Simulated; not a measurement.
# What other settings do to the phonons of Ba(110) slab, 5 layers

Wanted: the effect of changed and faulty phonon settings on Ba(110) slab, 5 layers.

Main program and level: unnamed code; DFT LDA, scalar-relativistic, plane waves, PAW.

## 1. The starting structure

The cell holds 5 atoms: 5 Ba. Cell: a = 4.127 Å, b = 4.127 Å, c = 52.197 Å, α = 90.0°, β = 90.0°, γ = 67.8°. Vacuum lies along c.

Coordinates:

```cif
data_structure
_symmetry_space_group_name_H-M 'P 1'
_symmetry_Int_Tables_number 1
_cell_length_a 4.1272
_cell_length_b 4.1272
_cell_length_c 52.1974
_cell_angle_alpha 90.000
_cell_angle_beta 90.000
_cell_angle_gamma 67.786
_cell_volume 823.13
loop_
_atom_site_label
_atom_site_type_symbol
_atom_site_fract_x
_atom_site_fract_y
_atom_site_fract_z
_atom_site_occupancy
Ba1 Ba 0.00000 0.00000 0.13119 1
Ba2 Ba 0.50000 0.50000 0.19540 1
Ba3 Ba 0.00000 0.00000 0.26054 1
Ba4 Ba 0.50000 0.50000 0.32567 1
Ba5 Ba 0.00000 0.00000 0.38989 1
```

## 2. Zone-centre response

The cell comes from relaxations at this level that are not shown. The zone centre comes first: it holds the modes that light can see, as far as symmetry allows. No field response is asked, since the mesh shows no gap.

Input file input.yaml:

```yaml
crystal:
  lattice:
    - [2.3015134773, 3.4258914366, 0.0]
    - [-2.3015134773, 3.4258914366, 0.0]
    - [0.0, 0.0, 52.1974011064]
  atoms:
    - { symbol: Ba, position: [0.0, 0.0, 0.1311883951] }
    - { symbol: Ba, position: [0.5, 0.5, 0.1954043717] }
    - { symbol: Ba, position: [0.0, 0.0, 0.2605369178] }
    - { symbol: Ba, position: [0.5, 0.5, 0.3256694639] }
    - { symbol: Ba, position: [0.0, 0.0, 0.3898854405] }
  periodic: [true, true, false]
kpoints:
  mp_grid: { grid: [8, 8, 1] }
hamiltonian:
  xc: lda
scf:
  occupations: { method: methfessel_paxton, width: 0.15 }
output:
  eigenvalues: true
phonons:
  method: dfpt
```

Run with:

```console
> dft run input.yaml --threads 8 --pin off --max-ram 14336MiB --backend cpu --events-out ev --progress --plain --runs-dir out
```

Numbers of over 12 decimals in the logs are rounded to 6 here.

Output:

```text
Warning: crystal.symmetry: narrowed to the stabiliser of the run's FFT grids — unitary ops 8 → 4. A phonons.method: dfpt run fills in the rows of the dynamical matrix that it does not solve by its symmetry operations, which is exact only for operations that map its FFT grids onto themselves: filled in by any other, the frequencies could depend on the order in which like atoms are typed, or, by more than the grids' own error, on where the crystal sits among the grids' points. Excluded: 4 operations. The run can therefore solve more perturbations, solve them on more k-points, or both, and cost more. [rest of the remark cut]
Engine: dft, aarch64-unknown-linux-gnu
Pseudopotentials: kind: paw
Pseudopotential: Ba, paw, valence charge 10, recommended cutoff 420 eV (normal), Ba.paw
Functional definition: SPW92
  exchange = slater_x
  correlation = pw_c
Crystal: 5 atoms, lattice volume = 823.125 Å³
Basis set: ecut = 420 eV, 16003 PW (Γ), exchange–correlation on 60×60×720 points (8 copies of the dense FFT grid, shifted against one another)
Bands: 30, of which v1, the nominal top of the filled ones, is band 25 counted from 1 (24 counted from 0)
Symmetry: 8 space group operations
k-points: 21 of 64 (irreducible under 4 space group operations)
Non-local potential: Ba, projectors of the file, l = 0: 3, l = 1: 2, l = 2: 2, l = 3: 2
PAW form: soft (Blöchl's): semilocal exchange-correlation on the pseudo side does not see the compensation charge
PAW frozen core: Ba, regenerated for the run's functional, and the local potential with it (the file was generated under x = pbe(κ = 0.804, μ = 0.219515), c = pbe(β = 0.066725))
PAW one-centre angular grid: Ba, 194 points (default); XC on 64 Gauss nodes
Initial density: superposition of atomic densities (neutral atoms: chi_scale 0, normalization atom), corrected by the library's trained network
Initial wavefunctions: pseudopotential atomic-orbital guess
Functional: x = slater, c = lda
SCF iter   1: F=—  HF=-28897.104186 eV  |F-HF|=—  |Δ(HF+E_count)|=         —  Δρ=2.07e-3  dr2=3.09e-2  ethr=1.77e-3  ⟨swp⟩=21.7  Hψ=14348  notcnv=0
automatic band count: the SCF goes on with 35 bands, as 30 were too few: they end inside the smearing window of the response
preconditioner: auto → LDOS  [metal: Δε(μ)=0.021 eV  Ē_g=1.623 eV  σ=0.150 eV  W_gap=0.12  n_scr=56 (ndim 8)  ℏωp=4.1 eV  f_vac=0.629  D(μ)=4.56/eV (n_scr^D=16)  β→1.0]
SCF iter   2: F=—  HF=-28897.104672 eV  |F-HF|=—  |Δ(HF+E_count)|=   4.86e-4  S|Δr|=    0.00e0  Δρ=4.90e-4  dr2=4.46e-3  ethr=6.18e-5  ⟨swp⟩=2.9  Hψ=1486  notcnv=0  defer=7
SCF iter   3: F=—  HF=-28897.103863 eV  |F-HF|=—  |Δ(HF+E_count)|=   8.09e-4  S|Δr|=    0.00e0  Δρ=1.50e-4  dr2=9.53e-4  ethr=8.91e-6  ⟨swp⟩=3.5  Hψ=1727  notcnv=0  defer=7
SCF iter   4: F=—  HF=-28897.103860 eV  |F-HF|=—  |Δ(HF+E_count)|=   3.36e-6  S|Δr|=    0.00e0  Δρ=8.22e-5  dr2=1.72e-4  ethr=1.91e-6  ⟨swp⟩=1.3  Hψ=722  notcnv=0  defer=7
SCF iter   5: F=—  HF=-28897.103845 eV  |F-HF|=—  |Δ(HF+E_count)|=   1.49e-5  S|Δr|=    0.00e0  Δρ=2.24e-5  dr2=6.24e-6  ethr=3.44e-7  ⟨swp⟩=3.0  Hψ=1314  notcnv=0  defer=7
SCF iter   6: F=—  HF=-28897.103844 eV  |F-HF|=—  |Δ(HF+E_count)|=   1.00e-6  S|Δr|=    0.00e0  Δρ=8.16e-6  dr2=2.14e-6  ethr=1.25e-8  ⟨swp⟩=3.3  Hψ=1562  notcnv=0  defer=7
SCF iter   7: F=—  HF=-28897.103978 eV  |F-HF|=—  |Δ(HF+E_count)|=   1.34e-4  S|Δr|=    0.00e0  Δρ=1.45e-6  dr2=5.45e-8  ethr=4.29e-9  ⟨swp⟩=2.4  Hψ=1187  notcnv=0  defer=3
SCF iter   8: F=—  HF=-28897.103978 eV  |F-HF|=—  |Δ(HF+E_count)|=   2.38e-8  S|Δr|=    0.00e0  Δρ=4.94e-7  dr2=9.93e-9  ethr=1.09e-10  ⟨swp⟩=3.4  Hψ=1500  notcnv=0  defer=3
SCF iter   9: F=—  HF=-28897.103978 eV  |F-HF|=—  |Δ(HF+E_count)|=   2.90e-9  S|Δr|=    0.00e0  Δρ=1.19e-7  dr2=4.66e-10  ethr=1.99e-11  ⟨swp⟩=1.8  Hψ=906  notcnv=0  defer=3
SCF iter  10: F=—  HF=-28897.103978 eV  |F-HF|=—  |Δ(HF+E_count)|=  1.46e-10  S|Δr|=    0.00e0  Δρ=2.80e-8  dr2=1.02e-11  ethr=1.00e-12  ⟨swp⟩=3.5  Hψ=1482  notcnv=0  defer=2
SCF iter  11: F=-28897.103978 eV  HF=-28897.103978 eV  |F-HF|=7.64e-11  |Δ(HF+E_count)|=  4.00e-11  S|Δr|=    0.00e0  Δρ=8.61e-9  dr2=1.52e-12  ethr=1.00e-12  ⟨swp⟩=19.0  Hψ=5156  notcnv=0
SCF 1 converged in 11 iterations: F = -28897.103978 eV  dr2 = 1.52e-12
  greatest PAW one-centre occupation: 0.961 electrons in one spin orbital (limit 2), on the Ba atom at site 2 (counted from 0), in its partial waves of l = 0
DFPT response loops at Γ: preconditioner auto → none (partly filled bands, converged f_vac=0.631); β = 0.50; Broyden in place of MSR1
SCF converged after 11 iterations
Stability not checked: this state was not tested for a lower state beside it, because cold or Methfessel-Paxton smearing, or corrected tetrahedra, fill the levels in a way that the test cannot read (fill_not_monotonic; see scf.lower_state_search)
Free energy (F): -28897.103978 eV
Harris-Foulkes:  -28897.103978 eV  (|F-HF|=7.64e-11)
Internal energy: -28897.113195 eV  (E = F + TS)
E sigma→0 (E₀):  -28897.106282 eV
Entropy (-TS):   0.009217 eV (1.843 meV/atom)
Fermi energy:    -2.590023 eV
--- Per-component energies (eV) ---
  E_band       = -839.979884
  E_kinetic    = 837.195522
  E_local      = -109183.341064  (includes V_loc(G=0)·N_el)
  E_nonlocal   = 302.233358
  E_hartree    = 54033.962548
  E_xc         = -827.434661
  E_vxc        = -670.365773  (∫ρ·V_xc dr)
  E_paw        = -25288.975676  (= ΣΔE_a)
  E_vpaw       = -193.627173  (= ΣTr[D̂ρ^β])
  E_aug_tail   = -0.000011  (compensation charges beyond the density's cutoff)
  E_ewald      = 51227.834210
  E_core_change = 1.412578  (= ΣΔE_core)
  E_smearing   = 0.009217  (= −TS)
  E_closure    = 0.000000  (closes the sum)
  Σ components = -28897.103978   (vs F -28897.103978, Δ=0.00e0)
--- Band table (eV; the first three rows and the last of 21) ---
  k-point 0: bands = [... 21 lower, -4.9350, -4.4228, -3.9296, -3.6600, -2.2136, -2.1867, -1.7083 (-1.7083°), -1.6124 (-1.6124°), ... 6 higher]
  k-point 1: bands = [... 21 lower, -4.6809, -4.1808, -3.6758, -3.3852, -2.1698, -2.1316, -1.7570 (-1.7570°), -1.6918 (-1.6918°), ... 6 higher]
  k-point 2: bands = [... 21 lower, -4.0800, -3.6818, -3.2168, -2.8257, -2.1582, -2.1179, -1.9137, -1.8934, ... 6 higher]
  k-point 20: bands = [... 21 lower, -3.2961, -3.2643, -3.2596, -3.0777, -2.9904, -2.9786, -2.4207, -1.6790, ... 6 higher]
  ° read free of the cell's end (the report's vacuum.weakly_bound_levels)
--- Phonons (Γ-DFPT): 15 representative perturbations + reference, on 21 of 64 k-points (Σ response iterations 50) ---
  ASR residual: 5.754e-5 → 0.000e0 eV/Å²; symmetrization residual: 2.862e-5 eV/Å²
  The last average, over the group as it would stand without the narrowing to the FFT grids, took up to 4.970e-6 eV/Å² of the zone centre's force constants
  ASR residual per site (eV/Å²): 2.23e-5 5.10e-5 4.95e-5 5.75e-5 3.33e-5
  Γ frequencies (cm⁻¹): 0.00 0.00 0.00 7.46 13.79 15.38 16.85 17.57 23.86 32.48 43.56 46.69 50.84 67.54 79.43
  non-analytic LO–TO correction: not included (Born effective charges unavailable; polar crystals: no LO–TO splitting at Γ)
```

The job ended after 2.5 min (8 threads of Arm Neoverse V2, shared host; peak memory 3.4 GiB; 19 min of CPU time).

Numbers from this step:

```yaml
gap_on_the_k_mesh: 0 eV
sum_rule_residual_before_enforcement: 5.75e-5 eV/Å²
point_group: mmm
area_per_atom: 3.154 Å²
highest_optical_mode_at_the_zone_centre_no_lo_to_term: 79.43 cm⁻¹
lowest_optical_zone_centre_mode: 7.46 cm⁻¹
```

Patterns of degenerate modes are one choice out of their space. Modes at Γ:

| mode | frequency (cm⁻¹) | symmetry |
| --- | --- | --- |
| 1 | 0.0 | acoustic |
| 2 | 0.0 | acoustic |
| 3 | 0.0 | acoustic |
| 4 | 7.5 | B3g |
| 5 | 13.8 | B2u |
| 6 | 15.4 | B3g |
| 7 | 16.9 | B2g |
| 8 | 17.6 | B2u |
| 9 | 23.9 | Ag |
| 10 | 32.5 | B3u |
| 11 | 43.6 | B2g |
| 12 | 46.7 | B1u |
| 13 | 50.8 | B3u |
| 14 | 67.5 | Ag |
| 15 | 79.4 | B1u |

Displacements in mode 5 (13.8 cm⁻¹), the largest set to 1:
```
Ba1  0.00 -0.77  0.00
Ba2  0.00  0.27  0.00
Ba3  0.00  1.00  0.00
Ba4  0.00  0.27  0.00
Ba5  0.00 -0.77  0.00
```

Displacements in mode 12 (46.7 cm⁻¹), the largest set to 1:
```
Ba1  0.00  0.00 -0.75
Ba2  0.00  0.00  0.25
Ba3  0.00  0.00  1.00
Ba4  0.00  0.00  0.25
Ba5  0.00  0.00 -0.75
```

Before it was imposed, the acoustic sum rule was missed by 5.8e-5 eV/Å². Small misses are needed for a sound result but don't prove that mesh and cutoff are converged. The lowest optical mode is real, 7.5 cm⁻¹.

## 3. Phonons on a q mesh

Stability and thermal properties need the whole zone. Linear response on a 2×2×1 q mesh gives force constants as far as a supercell of that size would.

Changes to input.yaml since step 2:

```diff
@@ -22 +22,6 @@
   method: dfpt
+  qmesh: [2, 2, 1]
+  temperatures: { t_max: 1000, t_step: 50 }
+  qpath:
+    path: [[0.0, 0.0, 0.0], [0.5, 0.5, 0.0], [0.63717123, 0.36282877, 0.0]]
+    npoints: 10
```

Output:

```text
[...]
Crystal: 5 atoms, lattice volume = 823.125 Å³
Basis set: ecut = 420 eV, 16003 PW (Γ), exchange–correlation on 60×60×720 points (8 copies of the dense FFT grid, shifted against one another)
Bands: 30, of which v1, the nominal top of the filled ones, is band 25 counted from 1 (24 counted from 0)
Symmetry: 8 space group operations
k-points: 21 of 64 (irreducible under 4 space group operations)
[...]
SCF iter   1: F=—  HF=-28897.104186 eV  |F-HF|=—  |Δ(HF+E_count)|=         —  Δρ=2.07e-3  dr2=3.09e-2  ethr=1.77e-3  ⟨swp⟩=21.7  Hψ=14348  notcnv=0
[...]
SCF iter  11: F=-28897.103978 eV  HF=-28897.103978 eV  |F-HF|=7.64e-11  |Δ(HF+E_count)|=  4.00e-11  S|Δr|=    0.00e0  Δρ=8.61e-9  dr2=1.52e-12  ethr=1.00e-12  ⟨swp⟩=19.0  Hψ=5156  notcnv=0
SCF 1 converged in 11 iterations: F = -28897.103978 eV  dr2 = 1.52e-12
[...]
phonons: the bands overlap, so this run is a metal and interpolates without the dipole-dipole term. If the crystal is really an insulator or semiconductor, its LO-TO splitting is missing
NSCF: frozen V_eff on 21 k-points
[...]
DFPT response loops at q = (0, 0, 0) (fractional): preconditioner auto → none (partly filled bands, converged f_vac=0.631); β = 0.50; Broyden in place of MSR1
[...]
SCF converged after 11 iterations
[...]
Free energy (F): -28897.103978 eV
[...]
Internal energy: -28897.113195 eV  (E = F + TS)
E sigma→0 (E₀):  -28897.106282 eV
Entropy (-TS):   0.009217 eV (1.843 meV/atom)
Fermi energy:    -2.590023 eV
[...]
--- Band table (eV; the first three rows and the last of 21) ---
  k-point 0: bands = [... 21 lower, -4.9350, -4.4228, -3.9296, -3.6600, -2.2136, -2.1867, -1.7083 (-1.7083°), -1.6124 (-1.6124°), ... 6 higher]
  k-point 1: bands = [... 21 lower, -4.6809, -4.1808, -3.6758, -3.3852, -2.1698, -2.1316, -1.7570 (-1.7570°), -1.6918 (-1.6918°), ... 6 higher]
  k-point 2: bands = [... 21 lower, -4.0800, -3.6818, -3.2168, -2.8257, -2.1582, -2.1179, -1.9137, -1.8934, ... 6 higher]
  k-point 20: bands = [... 21 lower, -3.2961, -3.2643, -3.2596, -3.0777, -2.9904, -2.9786, -2.4207, -1.6790, ... 6 higher]
  ° read free of the cell's end (the report's vacuum.weakly_bound_levels)
--- Phonons (Γ-DFPT): 15 representative perturbations + reference (Σ response iterations 50) ---
  ASR residual: 6.235e-5 → 0.000e0 eV/Å²; symmetrization residual: 2.902e-5 eV/Å²
[...]
ASR residual per site (eV/Å²): 2.36e-5 5.60e-5 3.82e-5 6.23e-5 3.49e-5
[...]
--- Phonons (arbitrary-q DFPT): 3 irreducible q on the 2×2×1 mesh ---
  q = [0.0000, 0.0000, 0.0000] (star 1, of the zone-centre solve; hermiticity 3.32e-5, symmetrization 6.55e-14, taken by the last average 2.86e-6): 0.00 0.00 0.00 7.46 13.79 15.38 16.85 17.57 23.86 32.48 43.56 46.69 50.84 67.54 79.43
  q = [0.0000, -0.5000, 0.0000] (star 2, 15 solved perturbations on 34 of 64 k-point pairs; hermiticity 2.52e-5, symmetrization 4.62e-8, taken by the last average 5.26e-6): 28.12 28.24 30.48 32.85 38.87 49.70 50.01 53.45 54.52 56.17 76.99 77.21 80.93 82.49 85.53
[...]
sum rule: each row above includes the acoustic sum rule's correction from the zone centre's row sums; it moved no ω² by more than (0.35 cm⁻¹)²
  mesh force constants: q→R imaginary residual 1.15e-17; ASR residual 6.235e-5 → 0.000e0 eV/Å²; symmetrization residual 1.776e-15 eV/Å²
  interpolated dispersion: 21 rows × 15 modes
  density of states and harmonic sums: on the 16×16×1 q-mesh, interpolated from the force constants of a 2×2×1 supercell (no non-analytic term)
  largest difference from the sums on the solved wave vectors: F 1.19e-1 eV, S 1.82e-4 and C_V 6.29e-5 eV/K
  zero-point energy: 0.048537 eV/cell   skipped modes (ω ≤ 0): 4, of them read as no rigid motion or as one in doubt: 1 (7.812e-3 modes/cell left out, lowest -2.11 cm⁻¹)   left out of the sums: 1.30e-3 of the cell's modes: C_V's classical limit lies that fraction below 3 k_B per atom; for a crystal, a wire or a layer, F and S can be off by more, and a phonons.interpolated_qmesh denser along its periods is the remedy for the sampling
```

It took 9.5 min on 8 threads; peak memory 4.2 GiB; 72 min of CPU time.

This step gave:

```
sum-rule residual before enforcement                    : 6.23e-5 eV/Å²
lowest frequency on the path                            : -2.632 cm⁻¹
highest frequency on the path or at a solved wavevector : 85.53 cm⁻¹
mean frequency                                          : 52.3 cm⁻¹
lowest mode on the q mesh (acoustic modes at Γ apart)   : 7.46 cm⁻¹
zero-point energy per atom                              : 9.71 meV
heat capacity at 300 K                                  : 24.76 J/(mol atoms K)
vibrational entropy at 300 K                            : 61.61 J/(mol atoms K)
```

Frequencies (cm⁻¹) solved at each irreducible wavevector; negative means imaginary. Frequencies by wavevector, by row:

| q in reciprocal lattice units | star | mode 1 | mode 2 | mode 3 | mode 4 | mode 13 | mode 14 | mode 15 |
| --- | --- | --- | --- | --- | --- | --- | --- | --- |
| 0 0 0 | 1 | 0 | 0 | 0 | 7.5 | 50.8 | 67.5 | 79.4 |
| 0 -0.5 0 | 2 | 28.1 | 28.2 | 30.5 | 32.9 | 80.9 | 82.5 | 85.5 |
| -0.5 -0.5 0 | 1 | 16.7 | 22.2 | 39.1 | 52.5 | 79.2 | 84 | 85 |

Symmetry leaves 3 wavevectors to solve. The lowest mode among them, the acoustic zeros apart, lies at Γ and is real, 7.5 cm⁻¹.

(Continued in part 2 of 2.)

[Logs are printed without paths, hosts, clocks, repeated set-up lines and the standing remarks that a program may print on its own settings, such as how far it seeks lower states.]

[Hosts, paths, dates, database ids (printed as entryN), source tags and the programs' standing remarks are cut or masked in the printed files.]
